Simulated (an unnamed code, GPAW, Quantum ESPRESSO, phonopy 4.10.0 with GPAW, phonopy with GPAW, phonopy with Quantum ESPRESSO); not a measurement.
# LiSc (Pm-3m): converging finite-displacement phonons, part 2 of 2

Aim: how the phonons of LiSc (Pm-3m) from displaced cells move with one setting.

Quantum ESPRESSO 7.5; DFT PBE, scalar-relativistic, plane waves, JTH PAW pseudopotentials (first level; the others are named where they enter).

So far. Step 5 (From forces to phonons, Quantum ESPRESSO PBE (own cell)): The lowest optical mode at Γ lies at 355 cm⁻¹. Step 7 (Displaced cells, grid spacing 0.28 Å): The largest force component is 0.055 eV/Å.

The structure was built from a prototype and need not be the compound's stable phase.

### 8. From forces to phonons, grid spacing 0.28 Å

Level of this step: DFT PBE, scalar-relativistic, numerical atomic orbitals (dzp), GPAW PAW setups (phonopy 4.10.0 with GPAW).

phonons.py

```python
import numpy as np
import phonopy

ph = phonopy.load('phonopy_disp.yaml', produce_fc=False, is_nac=False)
f = np.load('forces.npy')
ph.forces = f - f.mean(axis=1, keepdims=True)
ph.produce_force_constants()
ph.symmetrize_force_constants()
ph.run_qpoints([[0, 0, 0]])
print('THz', np.round(ph.qpoints.frequencies[0], 3))
ph.set_irreps([0, 0, 0], degeneracy_tolerance=0.05)
ph.show_irreps()
```

On the command line:

```bash
> python phonons.py
```

The log of the run:

```text
THz [-0.     0.     0.    10.489 10.489 10.489]

-------------------------------
  Irreducible representations
-------------------------------
q-point: [0. 0. 0.]
Point group: m-3m
Point group at q-point: m-3m

Original rotation matrices:

     1         2         3         4         5         6
 --------  --------  --------  --------  --------  --------
  1  0  0  -1  0  0   0 -1  0   0  1  0  -1  0  0   1  0  0
  0  1  0   0 -1  0   1  0  0  -1  0  0   0 -1  0   0  1  0
  0  0  1   0  0 -1   0  0  1   0  0 -1   0  0  1   0  0 -1

     7         8         9        10        11        12
 --------  --------  --------  --------  --------  --------
[...]
13        14        15        16        17        18
 --------  --------  --------  --------  --------  --------
[...]
37        38        39        40        41        42
[...]
43        44        45        46        47        48
[...]
Transformation matrix:

 1.000  0.000  0.000
 0.000  1.000  0.000
 0.000  0.000  1.000

[...]
C4        S4       C4^2       sgh       C2        sgd
[...]
C4^2       sgh       C2        sgd       C3        S6
[...]
C2        sgd       C3        S6        C4        S4
[...]
C3        S6        C2        sgd       C3        S6
[...]
C4        S4        C3        S6        C4        S4
[...]
C3        S6        C2        sgd       C3        S6
 --------  --------  --------  --------  --------  --------
[...]
C2        sgd       C3        S6        C4        S4
 --------  --------  --------  --------  --------  --------
[...]
0  0 -1   0  0  1   0  0 -1   0  0  1   0  0 -1   0  0  1
  0 -1  0   0  1  0  -1  0  0   1  0  0   0  1  0   0 -1  0

Character table:

  1 (   0.000): T1u
    ( 3,   0.0) ( 3, 180.0) ( 1,   0.0) ( 1, 180.0) ( 1, 180.0) ( 1,   0.0)
    ( 1,   0.0) ( 1, 180.0) ( 1, 180.0) ( 1,   0.0) ( 1, 180.0) ( 1,   0.0)
    ( 1, 180.0) ( 1,   0.0) ( 1, 180.0) ( 1,   0.0) ( 0,   0.0) ( 0,   0.0)
[...]
4 (  10.489): T1u
[...]
( 0,   0.0) ( 0,   0.0) ( 1, 180.0) ( 1,   0.0) ( 0,   0.0) ( 0,   0.0)
    ( 1, 180.0) ( 1,   0.0) ( 0,   0.0) ( 0,   0.0) ( 1,   0.0) ( 1, 180.0)
```

The highest optical mode goes from 355 cm⁻¹ in the first run to 350 cm⁻¹ in the same cell.

### 9. Side by side: Quantum ESPRESSO PBE JTH PAW 50 (own cell) and GPAW PBE dzp, h 0.28

Both runs label their modes, so like is set beside like.

Worked out from the results:

| Property | Result |
| --- | --- |
| root-mean-square difference | 4.8 cm⁻¹ |
| largest difference | 4.8 cm⁻¹ |

Optical modes, paired by symmetry label. Frequencies side by side, by row:

```csv
q (reciprocal lattice),mode,Quantum ESPRESSO PBE JTH PAW 50 (own cell) (cm⁻¹),"GPAW PBE dzp, h 0.28 (cm⁻¹)"
0 0 0,4,354.7,349.9
0 0 0,5,354.7,349.9
0 0 0,6,354.7,349.9
```

The largest difference on the solved modes is 4.8 cm⁻¹, 1.4 % of the first level's highest frequency, on a mode that goes from 355 to 350 cm⁻¹.

### 10. Displaced cells, grid spacing 0.24 Å

forces.py

```python
import os
import numpy as np
from ase.io import read, write
from gpaw import GPAW, FermiDirac
from glob import glob
from ase.parallel import parprint, world

def calculator(label):
    return GPAW(mode='lcao', basis='dzp', h=0.24, xc='PBE', kpts={'size': (12, 12, 12), 'gamma': True},
                occupations=FermiDirac(0.1), convergence={'density': 1e-7}, maxiter=200, txt=label + '.txt')

forces = []
for name in sorted(glob('POSCAR-*')):
    atoms = read(name, format='vasp')
    atoms.calc = calculator(name.replace('POSCAR', 'disp'))
    forces.append(atoms.get_forces())
    parprint(name, 'energy', round(atoms.get_potential_energy(), 6), 'eV  largest force', round(float(abs(forces[-1]).max()), 5), 'eV/A', flush=True)
if world.rank == 0:
    np.save('forces.npy', np.array(forces))
```

POSCAR

```
Li Sc
 1.0000000000000000
     3.4893985000000010    0.0000000000000000    0.0000000000000000
     0.0000000000000000    3.4893985000000010    0.0000000000000000
     0.0000000000000000    0.0000000000000000    3.4893985000000010
 Li  Sc 
   1   1
Direct
  0.0000000000000000  0.0000000000000000  0.0000000000000000
  0.5000000000000000  0.5000000000000000  0.5000000000000000
```

displace.py

```python
import phonopy
from phonopy.interface.calculator import read_crystal_structure, write_supercells_with_displacements

cell, info = read_crystal_structure('POSCAR', interface_mode='vasp')
ph = phonopy.Phonopy(cell, supercell_matrix=[1, 1, 1], primitive_matrix='P')
ph.generate_displacements(distance=0.02)
write_supercells_with_displacements('vasp', ph.supercell, ph.supercells_with_displacements)
ph.save('phonopy_disp.yaml')
print(len(ph.supercells_with_displacements), 'displaced supercells of', len(ph.supercell), 'atoms')
```

On the command line:

```bash
> python displace.py
> mpirun -n 2 gpaw python forces.py
```

The log of the run:

```text
POSCAR-001 energy -5.907156 eV  largest force 0.05525 eV/A
```

The run was cut off at its time limit.

The time allotted to this level ran out, so this level gives no phonons.

### 11. Displaced cells, grid spacing 0.2 Å

Edit forces.py of step 10 so:

```diff
@@ -8,3 +8,3 @@
 def calculator(label):
-    return GPAW(mode='lcao', basis='dzp', h=0.24, xc='PBE', kpts={'size': (12, 12, 12), 'gamma': True},
+    return GPAW(mode='lcao', basis='dzp', h=0.2, xc='PBE', kpts={'size': (12, 12, 12), 'gamma': True},
                 occupations=FermiDirac(0.1), convergence={'density': 1e-7}, maxiter=200, txt=label + '.txt')
```

POSCAR is that of step 10.

displace.py is that of step 10.

The log of the run:

```text
POSCAR-001 energy -5.907156 eV  largest force 0.05525 eV/A
```

The run was cut off at its time limit.

The time allotted to this level ran out, so this level gives no phonons.

### 12. Forces on displaced atoms, grid spacing 0.17 Å

Edit forces.py of step 11 so:

```diff
@@ -8,3 +8,3 @@
 def calculator(label):
-    return GPAW(mode='lcao', basis='dzp', h=0.2, xc='PBE', kpts={'size': (12, 12, 12), 'gamma': True},
+    return GPAW(mode='lcao', basis='dzp', h=0.17, xc='PBE', kpts={'size': (12, 12, 12), 'gamma': True},
                 occupations=FermiDirac(0.1), convergence={'density': 1e-7}, maxiter=200, txt=label + '.txt')
```

POSCAR is that of step 11.

displace.py is that of step 11.

The log of the run:

```text

```

Hardware: 2 MPI ranks.

The run was cut off at its time limit.

The time allotted to this level ran out, so this level gives no phonons.

### 13. The ladder

Results are set side by side.

Optical modes at the zone centre, no LO-TO term. Levels:

```
                                     level  volume (Å³/atom)  highest (cm⁻¹)  median (cm⁻¹)  lowest optical (cm⁻¹)  imaginary modes
Quantum ESPRESSO PBE JTH PAW 50 (own cell)             21.24           354.7          354.7                  354.7                0
                      GPAW PBE dzp, h 0.28             21.24           349.9          349.9                  349.9                0
```

The highest mode spans 349.9 to 354.7 cm⁻¹ over the rows.

### 14. Outcome

```yaml
space_group_after_relaxation: Pm-3m
highest_and_lowest_optical_mode_quantum_espresso_pbe_jth_paw_50_own_cell: 355 and 355 cm⁻¹
highest_and_lowest_optical_mode_gpaw_pbe_dzp_h_0p28: 350 and 350 cm⁻¹
highest_optical_zone_centre_mode_no_lo_to_term_first_level: 354.7 cm⁻¹
```

**Reading.** No other member stays within 4 cm⁻¹ of the first run. With Quantum ESPRESSO PBE the optical modes of LiSc at the zone centre lie at 355 cm⁻¹, so it is stable at Γ. No row of the table has an imaginary mode at the zone centre; other wavevectors were not solved. All members share one cell. These are harmonic frequencies at zero temperature: anharmonic shifts and linewidths and thermal expansion are left out. In a metal the frequencies hang on the k mesh and the smearing, most of all near Kohn anomalies. The structure is a hypothetical one, built on a prototype. The electrons are smeared by 0.1 eV in the forces, which acts like an electron temperature; in a metal or semimetal, modes can move by several per cent with it and with the k mesh.

[Host names and launcher messages were left out of these logs when they were recorded.]

[Logs are printed without paths, hosts, clocks, repeated set-up lines and the standing remarks that a program may print on its own settings, such as how far it seeks lower states.]

[Hosts, paths, dates, database ids (printed as entryN), source tags and the programs' standing remarks are cut or masked in the printed files.]
